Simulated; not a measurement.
Records of electronic-structure calculations.

```json
{"subject": "3-layer 1T-NiS2 (AA) in a perpendicular field", "lattice_ang": [[3.3496, 0.0, 0.0], [-1.6748, 2.9009, 0.0], [0.0, 0.0, 29.2964]], "atoms": [["S", 0.6667, 0.3333, 0.3072], ["Ni", 0.0, 0.0, 0.3475], ["S", 0.3333, 0.6667, 0.3865], ["S", 0.6667, 0.3333, 0.4604], ["Ni", 1.0, 0.0, 0.5], ["S", 0.3333, 0.6667, 0.5396], ["S", 0.6667, 0.3333, 0.6135], ["Ni", 1.0, 1.0, 0.6525], ["S", 0.3333, 0.6667, 0.6928]], "method": "plane-wave DFT, PBE-D3(BJ), built-in PAW (set soft_1); PAW set soft_1 (and 1 further level or step)", "program": "unnamed code", "settings_of_one_run": "cutoff 420 eV, 18×18×1 k-mesh, smearing width 0.02585 eV, 3 layers, stack 3-layer 1T-NiS2 (AA), PAW set soft 1", "cost": "6 runs, 3.5 min in all on 4 threads of Intel Xeon Platinum 8488C (Sapphire Rapids), shared host (the runs of this entry)", "notes": "This run has no spin polarisation, although Ni can carry a moment. The program’s warnings: xc potential rough in thin density. The main runs have no spin polarisation; a magnetic state could lie lower and would change these results.", "results": {"gap_without_field": "none", "work_function_upper_face": "5.53 eV", "equivalent_conductor_thickness_atoms_held": "13.4 Å"}}
```

[Logs are printed without paths, hosts, clocks, repeated set-up lines and the standing remarks that a program may print on its own settings, such as how far it seeks lower states.]

[Hosts, paths, dates, database ids (printed as entryN), source tags and the programs' standing remarks are cut or masked in the printed files.]

[Maps of the electrostatic potential energy from the program leave out the sawtooth potential of an applied field or a dipole correction, so their vacuum need not be flat; planar profiles and work functions include it.]
